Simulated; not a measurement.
# Tc chain started as a strip of triangles: period, moment and channels by functional, part 2 of 4

Aim: how far do the period, the moment and the conductance of the Tc chain started as a strip of triangles depend on the functional, the datasets and spin-orbit coupling, and at what cost?

DFT PBE, plane waves, PAW; relaxation of a chain's period (the session's first sound run).

So far. Step 2 (The relaxed wire, level PBE, cutoff 500 eV): The cell's length comes to 2.478 Å with an absolute moment of 1.58 μB a cell. That is -14 % against the start, more than a small adjustment.

In doubt: warnings of the run leave room for a lower electronic state (step 3), so energies may not be the lowest and differences between runs may mislead.

## (3) Bands of the perfect wire, level PBE, k-mesh 1×1×33

This step: DFT PBE, plane waves, PAW; channels and complex bands of a perfect chain.

At the relaxed period the Bloch states of the perfect chain are found at each energy: those that move forward count the open channels, and those that decay describe how a disturbance dies away inside the wire itself. An energy step of 0.035 eV is under the 0.039 eV that the program asks for its thermal average at 300 K.

The input, input.yaml:

```yaml
crystal:
  lattice:
    - [9.0, 0.0, 0.0]
    - [0.0, 7.5, 0.0]
    - [0.0, 0.0, 2.47819944]
  atoms:
    - { symbol: Tc, position: [0.38604168, 0.5, 0.0], spin: 0.47 }
    - { symbol: Tc, position: [0.61395832, 0.5, 0.5], spin: 0.47 }
magnetization:
  spin_polarized: true
kpoints:
  mp_grid: { grid: [1, 1, 33] }
  band_path: { path: ["Γ", Z], npoints: 60 }
scf:
  occupations: { method: fermi_dirac, width: 0.05 }
hamiltonian:
  xc: pbe
output:
  transmission:
    e_range: [-2, 2]
    de: 0.035
    kmesh: [1, 1]
    reduced_basis: true
    leads: [[0, 0]]
  dos: { projected: true, e_range: [-6, 4] }
  write_potential: true
  write_density: true
  volumetric_format: npy
  elf: true
```

On the command line:

```sh
dft run input.yaml --threads 4 --pin off --max-ram 8192MiB --backend cpu --events-out ev --progress --plain --runs-dir out
```

Numbers of over 12 decimals in the logs are rounded to 6 here.

Log:

```text
[...]
Crystal: 2 atoms, lattice volume = 167.278 Å³
Basis set: ecut = 500 eV, 4271 PW (Γ)
Bands: 20, of which v1, the nominal top of the filled ones, is band 15 counted from 1 (14 counted from 0)
Symmetry: 8 space group operations
[...]
k-points: 17 of 33
[...]
Starting moments: Σ|m| = 0.94 μB on 2 of 2 sites
[...]
SCF iter   1: F=—  HF=-10791.075375 eV  |F-HF|=—  |Δ(HF+E_count)|=         —  Δρ=2.34e-2 (↑1.71e-2 ↓2.34e-2)  dr2=1.02e1  dr2_m=5.59e-2  M=0.387 μB ∫|m|=0.388 μB  β_m=0.30  ethr=3.10e-3  ⟨swp⟩=7.3  Hψ=3399  notcnv=0
[...]
SCF iter  29: F=-10789.514867 eV  HF=-10789.514867 eV  |F-HF|=2.87e-10  |Δ(HF+E_count)|=   1.26e-9  Δρ=6.90e-7 (↑6.90e-7 ↓5.69e-7)  dr2=1.66e-9  dr2_m=1.82e-10  M=1.656 μB ∫|m|=1.672 μB  ethr=1.00e-10  ⟨swp⟩=1.1  Hψ=2082  notcnv=0
SCF 1 converged in 29 iterations: F = -10789.514867 eV  dr2 = 1.66e-9
[...]
transmission: 8 of 48 steps passed
transmission: 12 of 48 steps passed
[...]
transmission: 48 of 48 steps passed
Symmetry: 4 space group operations
[...]
SCF iter   4: F=—  HF=-10789.514458 eV  |F-HF|=—  |Δ(HF+E_count)|=   3.53e-3  Δρ=9.51e-5 (↑6.35e-5 ↓9.51e-5)  dr2=2.61e-5  dr2_m=7.63e-6  M=1.305 μB ∫|m|=1.341 μB  ethr=3.33e-6  ⟨swp⟩=1.0  Hψ=1936  notcnv=0
an SCF along what the orbitals of the run's state read of its open shells (or to have them read: on a GPU, or by another smearing), with 4 of the crystal's symmetry operations given up, reached no lower state that the run goes on to. This is no proof of a minimum
at 12 of the mixer's solves, the last at iteration 21, it left a direction of its history that read negative out of its fit and stepped the other way along it
[...]
WARN: The output density's exchange-correlation potential varies sharply where the density is thin. Do not read a vacuum level from v_tot or v_xc, or from such a field of the output density. On a cell that repeats whose density bears no net charge and no dipole along the vacuum's axis use v_es (v_loc + v_h of the components); under efield.dipole_correction with no amplitude use v_es + v_field, which holds any externa [...]
NSCF: frozen V_eff on 61 k-points
SCF converged after 29 iterations
Magnetization: 1.6556 μB (15.8278 up, 14.1722 down)
Absolute magnetization: 1.6723 μB (∫|ρ↑−ρ↓|, with the PAW one-centre terms)
[...]
Per-site moments (μB) at R_I (Å): [(0.500961, 0.988537), (0.500961, 0.988537)]
Free energy (F): -10789.514867 eV
[...]
Internal energy: -10789.476347 eV  (E = F + TS)
E sigma→0 (E₀):  -10789.495607 eV
Entropy (-TS):   -0.038520 eV (-19.260 meV/atom)
Fermi energy:    0.523113 eV
[...]
--- Band table (eV; the first three rows and the last of 34) ---
  k-point 0 ↑: bands = [... 11 lower, -1.9484, -1.4566, -0.2616, -0.0503, 0.2102, 0.3734, 1.7684, 1.8386, ... 1 higher]
  k-point 1 ↑: bands = [... 11 lower, -1.9333, -1.4431, -0.2775, -0.2203, 0.1875, 0.5615, 1.7243, 1.7425, ... 1 higher]
  k-point 2 ↑: bands = [... 11 lower, -1.8882, -1.4030, -0.5793, -0.2128, 0.1157, 0.8644, 1.4707, 1.6741, ... 1 higher]
  k-point 16 ↓: bands = [... 11 lower, -2.6957, 0.9783, 1.1541, 1.3656, 1.4805, 2.1091, 2.1590, 6.0113, ... 1 higher]
--- Transmission ---
  basis      : 711 plane waves across, 4 finite elements along
  points     : 1, standing for a mesh of 1 x 1
  filling    : by the input's occupations and mesh, since the crystals that have channels conduct as metals do. If one of these is a semiconductor, that mesh has misplaced its level
  energies   : 115 from -2.000000 to 1.990000 eV about the Fermi level, 0.035000 eV apart; the leads are filled to 0.000000 eV, and channels, transmission and decay are at -0.005000 eV
  crystal 0  : Tc2, at the sites [0, 0], period 2.4782 Å: whole cells are its period
    offset         : up to 0.0000 Å between an atom of the period and one for which it stands
    filled         : 1.2 meV under the level at which it is neutral
    channels       : 7.000000e0 up, 6.000000e0 down
    conductance    : 7.4214e14 S/m² at 300 K; may be off by some 0.0 % by where its bands' edges are placed, 0.0 % from the distance to neutral
```

Elapsed: 90 s, on 4 threads of Arm Neoverse V2, shared host; peak memory 0.84 GiB.

This step gave:

```yaml
energy_at_zero_smearing: -10789.4956 eV
total_moment: 1.656 μB
absolute_moment: 1.672 μB
channels_at_the_energy_nearest_the_fermi_level_spin_up: 7
channels_at_the_energy_nearest_the_fermi_level_spin_down: 6
conductance_of_the_lead_as_this_run_defines_it: 6.465 G₀
band_gap: 0 eV
```

Open channels of the lead against energy, zero at the Fermi level:

| energy (eV) | spin up | spin down |
| --- | --- | --- |
| -2.00 | 4 | 3 |
| -1.90 | 5 | 3 |
| -1.79 | 5 | 3 |
| -1.69 | 5 | 4 |
| -1.58 | 5 | 5 |
| -1.48 | 5 | 5 |
| -1.37 | 5 | 5 |
| -1.23 | 5 | 5 |
| -1.12 | 5 | 5 |
| -1.02 | 5 | 5 |
| -0.92 | 5 | 5 |
| -0.81 | 7 | 5 |
| -0.70 | 8 | 5 |
| -0.60 | 8 | 5 |
| -0.49 | 7 | 5 |
| -0.39 | 7 | 7 |
| -0.28 | 6 | 6 |
| -0.18 | 6 | 6 |
| -0.07 | 7 | 6 |
| -0.01 | 7 | 6 |
| 0.07 | 7 | 6 |
| 0.17 | 5 | 7 |
| 0.28 | 5 | 7 |
| 0.38 | 5 | 7 |
| 0.48 | 7 | 7 |
| 0.59 | 7 | 7 |
| 0.69 | 7 | 7 |
| 0.80 | 7 | 9 |
| 0.91 | 7 | 9 |
| 1.01 | 7 | 9 |
| 1.11 | 7 | 7 |
| 1.22 | 7 | 7 |
| 1.36 | 3 | 7 |
| 1.47 | 3 | 7 |
| 1.57 | 3 | 7 |
| 1.68 | 3 | 4 |
| 1.78 | 3 | 4 |
| 1.89 | 3 | 3 |
| 1.99 | 3 | 3 |

Spin up; the slowest values at each energy, most degenerate partners merged, listed up to 1.5 1/Å. Im kz of the slowest decaying states against energy, zero at the Fermi level:

| energy (eV) | decay 1 (Å⁻¹) | decay 2 (Å⁻¹) | decay 3 (Å⁻¹) | decay 4 (Å⁻¹) |
| --- | --- | --- | --- | --- |
| -2.0000 | 0.0942 | 0.231 | 0.308 | 0.736 |
| -1.7550 | 0.243 | 0.295 | 0.668 | 1.07 |
| -1.5100 | 0.248 | 0.267 | 0.589 | 1.03 |
| -1.2650 | 0.221 | 0.250 | 0.490 | 0.981 |
| -0.9850 | 0.121 | 0.244 | 0.328 | 0.920 |
| -0.7400 | 0.230 | 0.860 | 1.03 | 1.06 |
| -0.4950 | 0.0368 | 0.208 | 0.787 | 1.00 |
| -0.2500 | 0.0404 | 0.132 | 0.181 | 0.692 |
| -0.0050 | 0.145 | 0.364 | 0.519 | 0.939 |
| 0.2400 | 0.0907 | 0.229 | 0.435 | 0.906 |
| 0.4850 | 0.360 | 0.405 | 0.872 | 0.884 |
| 0.7650 | 0.323 | 0.455 | 0.832 | 0.838 |
| 1.0100 | 0.410 | 0.516 | 0.796 | 0.797 |
| 1.2550 | 0.0464 | 0.0525 | 0.513 | 0.564 |
| 1.5000 | 0.0812 | 0.165 | 0.210 | 0.583 |
| 1.7450 | 0.0961 | 0.223 | 0.271 | 0.635 |

Spin down; the slowest values at each energy, most degenerate partners merged, listed up to 1.5 1/Å. Table of Im kz of the slowest decaying states by energy, zero at the Fermi level:

| energy (eV) | decay 1 (Å⁻¹) | decay 2 (Å⁻¹) | decay 3 (Å⁻¹) | decay 4 (Å⁻¹) |
| --- | --- | --- | --- | --- |
| -2.000 | 0.187 | 0.309 | 0.319 | 0.441 |
| -1.790 | 0.174 | 0.206 | 0.301 | 0.321 |
| -1.615 | 0.0300 | 0.222 | 0.322 | 0.843 |
| -1.405 | 0.246 | 0.313 | 0.800 | 1.11 |
| -1.195 | 0.269 | 0.295 | 0.754 | 1.07 |
| -0.985 | 0.266 | 0.278 | 0.704 | 1.04 |
| -0.810 | 0.232 | 0.277 | 0.657 | 1.01 |
| -0.600 | 0.171 | 0.267 | 0.594 | 0.964 |
| -0.390 | 0.249 | 0.520 | 0.919 | 1.04 |
| -0.215 | 0.0457 | 0.230 | 0.445 | 0.877 |
| -0.005 | 0.0602 | 0.202 | 0.326 | 0.821 |
| 0.205 | 0.113 | 0.170 | 0.754 | 0.954 |
| 0.415 | 0.130 | 0.179 | 0.668 | 0.922 |
| 0.590 | 0.0805 | 0.303 | 0.559 | 0.895 |
| 0.800 | 0.420 | 0.862 | 0.885 | 0.947 |
| 1.010 | 0.388 | 0.826 | 0.856 | 0.922 |
| 1.185 | 0.148 | 0.337 | 0.796 | 0.831 |
| 1.395 | 0.258 | 0.298 | 0.758 | 0.800 |
| 1.605 | 0.386 | 0.423 | 0.717 | 0.770 |
| 1.815 | 0.133 | 0.201 | 0.450 | 0.508 |

Electronic bands along the path, in eV, zero at the Fermi level:

| point | up 14 | up 15 | up 16 | up 17 | down 13 | down 14 | down 15 | down 16 |
| --- | --- | --- | --- | --- | --- | --- | --- | --- |
| Γ | -0.78 | -0.57 | -0.31 | -0.15 | -1.61 | -0.31 | 0.16 | 0.28 |
| halfway | -1.46 | -0.89 | -0.78 | -0.20 | -1.56 | -0.62 | -0.57 | -0.31 |
| Z | -0.08 | 0.02 | 0.02 | 1.21 | 0.54 | 0.54 | 0.90 | 0.90 |

Spin density in the ca plane at fractional y = 0.500, with atoms of Tc within 0.2 Å of it.

Ten even steps from '_' (-0.01 e/Å³) to '@' (0.22 e/Å³), each cell a mean:
```
__________________________
__________________________
__________________________
__________________________
__________________________
__________________________
____......::::::::......__
____..::==##%%%%##==::..__
____..==**##%%%%##**==..__
____..==##%%%%%%%%##==..__
______..==##%%%%##==..____
__________..::::..________
++++--..____________..--++
@@@@%%++..________..++%%@@
######**::________::**####
@@@@##==::..____..::==##@@
++==--::....____....::--==
......________________....
__________________________
__________________________
__________________________
__________________________
__________________________
__________________________
```
Columns run along c (2.5 Å), rows up along a (9.0 Å). Atoms in or near the plane, at fractional coordinates: Tc at (0.00, 0.39), Tc at (0.50, 0.61).

Electrostatic potential energy in the ca plane at fractional y = 0.500, with atoms of Tc within 0.2 Å of it. With pseudopotentials it is smooth inside the atoms' cores, unlike the true potential.

Values in eV, 24 rows by 13 columns, each cell a mean:
```
   4    4    4    4    4    4    4    4    4    4    4    4    4
   4    4    4    4    4    4    4    4    4    4    4    4    4
   4    4    4    4    4    4    4    4    4    4    4    4    4
   4    4    4    4    3    3    3    3    3    3    4    4    4
   3    3    3    3    2    2    2    2    2    2    3    3    3
   2    2    1    0   -1   -2   -2   -2   -2   -1    0    1    2
   0    0   -2   -6  -10  -14  -17  -17  -14  -10   -6   -2    0
  -3   -4   -9  -20  -41  -65  -81  -81  -65  -41  -20   -9   -4
  -6   -8  -19  -49  -96 -134 -142 -142 -134  -96  -49  -19   -8
  -6   -8  -19  -48  -94 -132 -141 -141 -132  -94  -48  -19   -8
  -4   -5  -10  -21  -42  -66  -82  -82  -66  -42  -21  -10   -5
  -8   -8   -8   -9  -11  -15  -18  -18  -15  -11   -9   -8   -8
 -46  -41  -29  -17  -10   -6   -4   -4   -6  -10  -17  -29  -41
-126 -117  -91  -52  -23  -10   -5   -5  -10  -23  -52  -91 -117
-142 -142 -126  -78  -34  -13   -7   -7  -13  -34  -78 -126 -142
-123 -118  -89  -51  -22   -9   -5   -5   -9  -22  -51  -89 -118
 -39  -34  -24  -14   -7   -3   -1   -1   -3   -7  -14  -24  -34
  -7   -6   -5   -3   -1    1    1    1    1   -1   -3   -5   -6
   0    0    1    1    2    3    3    3    3    2    1    1    0
   3    3    3    3    3    3    4    4    3    3    3    3    3
   4    4    4    4    4    4    4    4    4    4    4    4    4
   4    4    4    4    4    4    4    4    4    4    4    4    4
   4    4    4    4    4    4    4    4    4    4    4    4    4
   4    4    4    4    4    4    4    4    4    4    4    4    4
```
Columns run along c (2.5 Å; values clipped at the 3rd and 97th percentile), rows up along a (9.0 Å). Atoms in or near the plane, at fractional coordinates: Tc at (0.00, 0.39), Tc at (0.50, 0.61).

ELF in the ca plane at fractional y = 0.500, with atoms of Tc within 0.2 Å of it. It is the smooth field of the valence electrons, not physical close to the nuclei.

Ten even steps from '0' (0.00) to '9' (0.75), each cell a mean:
```
0000000000000
0000000000000
1100000000001
1111000000111
2221110011122
3321111111123
3322345543223
4446899998644
4469984489964
3358985589853
3345788887543
4444455554444
7765444444567
7898633336898
2599743347995
8999644446999
8864334433468
2222223322222
1111123321111
0001122221100
0000111111000
0000000000000
0000000000000
0000000000000
```
Columns run along c (2.5 Å), rows up along a (9.0 Å). Atoms in or near the plane, at fractional coordinates: Tc at (0.00, 0.39), Tc at (0.50, 0.61).

By hand: the program gives 7.4214 × 10^14 S/m² over the cell's cross-section of 67.50 Å² = 6.750 × 10^-19 m², so one cell conducts 5.009 × 10^-4 S. Divided by G0 = 2e²/h = 7.748 × 10^-5 S this is 6.47 G0, a resistance of 2.00 kΩ.

At the computed energy nearest the Fermi level there are 7 spin-up and 6 spin-down channels, and the thermal average gives 6.47 G₀.

## (4) Relaxing the period

This step: DFT r2SCAN, plane waves, PAW; relaxation of a chain's period.

The relaxation is repeated under another functional. r2SCAN also reads the kinetic-energy density; it often gives larger moments and wider gaps than PBE, at a higher cost.

input.yaml, the sections that differ from step 3:

```yaml
crystal:
  lattice:
    - [9.0, 0.0, 0.0]
    - [0.0, 7.5, 0.0]
    - [0.0, 0.0, 2.87679]
  atoms:
    - { symbol: Tc, position: [0.363453333, 0.5, 0.0], spin: 2.0 }
    - { symbol: Tc, position: [0.636546667, 0.5, 0.5], spin: 2.0 }
kpoints:
  mp_grid: { grid: [1, 1, 28] }
hamiltonian:
  xc: r2scan
relax:
  cell: { fix: [a, b, alpha, beta, gamma] }
  max_steps: 60
# magnetization, scf: as in step 3
# output: removed
```

Log:

```text
[...]
Crystal: 2 atoms, lattice volume = 194.183 Å³
Basis set: ecut = 500 eV, 4937 PW (Γ), exchange–correlation on 288×240×96 points (64 copies of the dense FFT grid, shifted against one another)
Bands: 21, of which v1, the nominal top of the filled ones, is band 15 counted from 1 (14 counted from 0)
Symmetry: 8 space group operations
[...]
0.000000      -0.265768       0.000000
        0.000000       0.000000       0.000928
  P = ⅓ Tr σ = -0.0865 GPa (-0.865 kbar)
--- Relaxed structure (10 steps of the walk, 9 accepted, 1 SCFs on fresh bases) ---
[...]
cell:  # Å, volume = 183.9253 Å³
    - [9.0, 0.0, 0.0]
    - [0.0, 7.5, 0.0]
    - [0.0, 0.0, 2.724820]
  atoms:
    - { symbol: Tc, position: [0.397256, 0.5, 0.0] }
    - { symbol: Tc, position: [0.602744, 0.5, 0.5] }
[key lines of the parts left out:]
SCF converged after 10 iterations
Magnetization: 3.6872 μB (16.8436 up, 13.1564 down)
Free energy (F): -10812.281319 eV
Fermi energy:    0.071378 eV
```

Wall time 1.7 min (4 threads); peak memory 1 GiB.

Relaxation path:

| step | energy less that of the first step (eV) | largest force component (eV/Å) | pressure (GPa) | volume (Å³) |
| --- | --- | --- | --- | --- |
| 1 | 0.0000 | 1.7430 | -2.51 | 194.18 |
| 2 | -0.6187 | 1.2758 | -1.35 | 189.47 |
| 3 | -0.8255 | 1.4025 | 1.89 | 188.42 |
| 4 | -0.8807 | 0.6908 | -1.52 | 192.71 |
| 5 | -0.9452 | 0.1425 | -0.75 | 188.88 |
| 6 | -0.9334 | 0.4803 | 0.05 | 179.37 |
| 7 | -0.9726 | 0.0378 | -0.09 | 184.17 |
| 8 | -0.9727 | 0.0451 | -0.10 | 183.76 |
| 9 | -0.9727 | 0.0169 | -0.08 | 183.96 |
| 10 | -0.9728 | 0.0001 | -0.09 | 183.93 |
| 11* | -0.9720 | 0.0000 | -0.09 | 183.93 |

Relaxation steps marked * repeat the geometry before them on a plane-wave basis chosen anew for their cell, so energy and pressure can jump there. Relaxation step 6 was tried and not accepted.

Forces are held to the 8 operations that the run works with; a distortion that breaks them can't arise in this run.

| cell as run | before | after | change |
| --- | --- | --- | --- |
| c (Å) | 2.877 | 2.725 | -5.3 % |

The atoms that moved most (Å, along periodic axes as changes of fractional coordinates times the final cell, across vacuum about the mean position):

| atom | dx | dy | dz | length |
| --- | --- | --- | --- | --- |
| Tc1 | 0.304 | 0.000 | 0.000 | 0.304 |
| Tc2 | -0.304 | 0.000 | 0.000 | 0.304 |

The relaxed structure:

```
Tc
1.0
     9.00000    0.00000    0.00000
     0.00000    7.50000    0.00000
     0.00000    0.00000    2.72482
Tc
2
Cartesian
  3.5753 3.7500 0.0000
  5.4247 3.7500 1.3624
```

The cell's length comes to 2.725 Å, +10.0 % against the first run, with an absolute moment of 3.77 μB a cell.

## (5) Bands of the perfect wire, level r2SCAN, k-mesh 1×1×30

This step: DFT r2SCAN, plane waves, PAW; channels and complex bands of a perfect chain.

The channels are counted again under r2SCAN, at the period that it gave. Its window is narrower, to save time.

The input, input.yaml:

```yaml
crystal:
  lattice:
    - [9.0, 0.0, 0.0]
    - [0.0, 7.5, 0.0]
    - [0.0, 0.0, 2.7248196405]
  atoms:
    - { symbol: Tc, position: [0.397256262, 0.5, 0.0], spin: 1.12 }
    - { symbol: Tc, position: [0.602743738, 0.5, 0.5], spin: 1.12 }
magnetization:
  spin_polarized: true
kpoints:
  mp_grid: { grid: [1, 1, 30] }
  band_path: { path: ["Γ", Z], npoints: 60 }
scf:
  occupations: { method: fermi_dirac, width: 0.05 }
hamiltonian:
  xc: r2scan
output:
  transmission:
    e_range: [-0.7, 0.7]
    de: 0.035
    kmesh: [1, 1]
    reduced_basis: true
    leads: [[0, 0]]
  dos: { projected: true, e_range: [-6, 4] }
```

Log:

```text
[...]
Crystal: 2 atoms, lattice volume = 183.925 Å³
Basis set: ecut = 500 eV, 4639 PW (Γ), exchange–correlation on 288×240×80 points (64 copies of the dense FFT grid, shifted against one another)
Bands: 21, of which v1, the nominal top of the filled ones, is band 15 counted from 1 (14 counted from 0)
Symmetry: 8 space group operations
[...]
k-points: 16 of 30
[...]
--- Transmission ---
  basis      : 711 plane waves across, 4 finite elements along
  points     : 1, standing for a mesh of 1 x 1
[...]
crystal 0  : Tc2, at the sites [0, 0], period 2.7248 Å: whole cells are its period
[...]
filled         : 5.7 meV under the level at which it is neutral
    channels       : 6.000000e0 up, 3.000000e0 down
[...]
[key lines of the parts left out:]
SCF converged after 16 iterations
Magnetization: 3.6838 μB (16.8419 up, 13.1581 down)
Free energy (F): -10812.279333 eV
Fermi energy:    0.089235 eV
```

Elapsed: 73 s, on 4 threads; peak memory 1 GiB; 4.5 min of CPU time.

Open channels of the lead against energy, zero at the Fermi level:

| energy (eV) | spin up | spin down |
| --- | --- | --- |
| -0.700 | 5 | 3 |
| -0.665 | 5 | 3 |
| -0.630 | 5 | 3 |
| -0.595 | 5 | 3 |
| -0.560 | 5 | 3 |
| -0.525 | 4 | 3 |
| -0.490 | 4 | 3 |
| -0.420 | 5 | 3 |
| -0.385 | 5 | 3 |
| -0.350 | 6 | 3 |
| -0.315 | 6 | 3 |
| -0.280 | 6 | 3 |
| -0.245 | 6 | 3 |
| -0.210 | 6 | 3 |
| -0.175 | 6 | 3 |
| -0.140 | 6 | 3 |
| -0.105 | 6 | 3 |
| -0.070 | 6 | 3 |
| -0.035 | 6 | 3 |
| 0.000 | 6 | 3 |
| 0.035 | 6 | 3 |
| 0.070 | 6 | 3 |
| 0.105 | 6 | 3 |
| 0.140 | 6 | 3 |
| 0.175 | 4 | 3 |
| 0.210 | 4 | 3 |
| 0.245 | 4 | 3 |
| 0.280 | 4 | 3 |
| 0.315 | 4 | 3 |
| 0.350 | 4 | 3 |
| 0.385 | 4 | 3 |
| 0.420 | 4 | 3 |
| 0.490 | 4 | 3 |
| 0.525 | 4 | 3 |
| 0.560 | 4 | 5 |
| 0.595 | 4 | 5 |
| 0.630 | 4 | 5 |
| 0.665 | 4 | 6 |
| 0.700 | 2 | 6 |

At the computed energy nearest the Fermi level there are 6 spin-up and 3 spin-down channels, and the thermal average gives 4.50 G₀.

[end of part 2 of 4]

[Logs are printed without paths, hosts, clocks, repeated set-up lines and the standing remarks that a program may print on its own settings, such as how far it seeks lower states.]

[Hosts, paths, dates, database ids (printed as entryN), source tags and the programs' standing remarks are cut or masked in the printed files.]
